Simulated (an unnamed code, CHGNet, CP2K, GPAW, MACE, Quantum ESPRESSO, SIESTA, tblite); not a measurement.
# Twisted 2H-MoTe2/1T-TiSe2 bilayer, 21.79° (42 atoms): atom by atom

This is the built cell with every atom moved at random. Method: IPEA1-xTB tight binding, diagonalisation; levels smeared at 580 K; periodic xTB differs between programs; its forces lie 123 % r.m.s. from those of plane-wave PBE on this cell (tblite 0.8.0); Γ point.

Cell vectors (Å):

```
9.339 0.000 0.000
-4.670 8.088 0.000
0.000 0.000 26.040
```

Positions (Å):

```
1 Mo 0.655 1.954 9.754
2 Te 2.006 0.356 11.634
3 Te 2.016 0.358 8.014
4 Mo 0.017 5.326 9.753
5 Te 1.362 3.841 11.582
6 Te 1.320 3.844 7.963
7 Mo 4.027 0.801 9.787
8 Te 0.648 7.299 11.579
9 Te 0.661 7.345 7.984
10 Mo 3.385 4.245 9.816
11 Te 4.658 2.699 11.598
12 Te 4.629 2.761 8.063
13 Mo 2.642 7.736 9.756
14 Te 3.971 6.139 11.633
15 Te 4.036 6.171 8.007
16 Mo 6.626 3.024 9.806
17 Te 8.005 1.549 11.623
18 Te 8.028 1.565 7.993
19 Mo -3.360 6.516 9.788
20 Te -1.966 4.988 11.581
21 Te -2.007 5.014 8.056
22 Ti -2.033 5.762 16.479
23 Se -0.638 7.340 17.983
24 Se -0.002 5.413 14.959
25 Ti 4.671 8.078 16.495
26 Se 1.254 1.585 18.117
27 Se -2.657 7.686 15.007
28 Ti 0.702 3.416 16.458
29 Se 2.035 5.001 18.044
30 Se 2.681 3.082 14.922
31 Ti 1.292 6.886 16.488
32 Se 7.341 0.379 18.030
33 Se 3.333 6.557 14.926
34 Ti 3.365 1.142 16.478
35 Se 4.714 2.688 18.060
36 Se 5.361 0.766 14.903
37 Ti 4.046 4.625 16.525
38 Se 5.313 6.116 18.044
39 Se 5.978 4.238 14.994
40 Ti 6.676 2.328 16.510
41 Se -1.278 3.792 18.039
42 Se -0.672 1.972 14.947
```

Q: Give the force and the charge of every atom.

Columns: atom, q, fx, fy, fz (forces in eV/Å, q the Mulliken charge in e).

```
1 -0.08 0.380 -0.766 1.243
2 0.08 -0.032 0.345 -0.254
3 0.05 -0.078 0.097 -0.412
4 -0.09 0.305 1.289 0.803
5 0.10 -0.076 0.024 0.767
6 0.05 0.833 0.000 -0.408
7 -0.08 -0.656 -0.374 0.481
8 0.10 0.013 -0.363 0.462
9 0.05 -0.377 -0.437 -0.424
10 -0.08 -1.528 0.336 -0.113
11 0.10 -0.052 -0.144 1.403
12 0.06 0.328 -0.484 -1.837
13 -0.08 0.793 -0.550 1.007
14 0.09 0.069 0.483 0.274
15 0.06 -0.401 -0.074 -0.705
16 -0.08 0.890 0.757 0.126
17 0.09 0.076 -0.182 0.341
18 0.06 -0.323 0.040 -0.887
19 -0.08 0.270 0.606 1.315
20 0.10 -0.164 -0.098 0.588
21 0.06 -0.299 -0.525 -1.108
22 0.33 0.053 -0.327 0.213
23 -0.15 -0.243 -0.054 -1.093
24 -0.24 -0.037 -0.006 0.841
25 0.33 -0.297 0.010 0.230
26 -0.18 0.513 -0.160 -2.038
27 -0.20 -0.080 0.157 0.852
28 0.33 0.206 -0.463 0.344
29 -0.18 -0.140 0.176 -1.700
30 -0.26 -0.075 -0.040 1.254
31 0.33 0.087 -0.324 0.084
32 -0.18 0.025 0.062 -1.695
33 -0.25 0.085 0.119 1.290
34 0.33 0.169 0.074 0.018
35 -0.15 -0.284 -0.056 -1.663
36 -0.25 -0.187 0.185 1.219
37 0.33 -0.220 0.023 0.069
38 -0.14 0.327 0.352 -1.335
39 -0.22 0.223 0.079 0.673
40 0.33 0.095 -0.185 0.360
41 -0.18 -0.390 0.568 -1.618
42 -0.22 0.201 -0.169 1.031
```

The main run has no spin polarisation, so any moments at edges, vacancies or dangling bonds can't form in it. Only the Γ point is sampled, in a cell whose shortest periodic width is 8 Å.

The r.m.s. force component is 0.656 eV/Å; the longest force, 2.11 eV/Å, acts on Se26.

Measured cost: 2.4 s on 1 thread of Arm Neoverse V2, shared host (tblite, single point, TiTe2MoSe2, 42 atoms, k-mesh 1×1×1).

[Logs are printed without paths, hosts, clocks, repeated set-up lines and the standing remarks that a program may print on its own settings, such as how far it seeks lower states.]

[Hosts, paths, dates, database ids (printed as entryN), source tags and the programs' standing remarks are cut or masked in the printed files.]

[This study's Quantum ESPRESSO runs used version 7.5.]
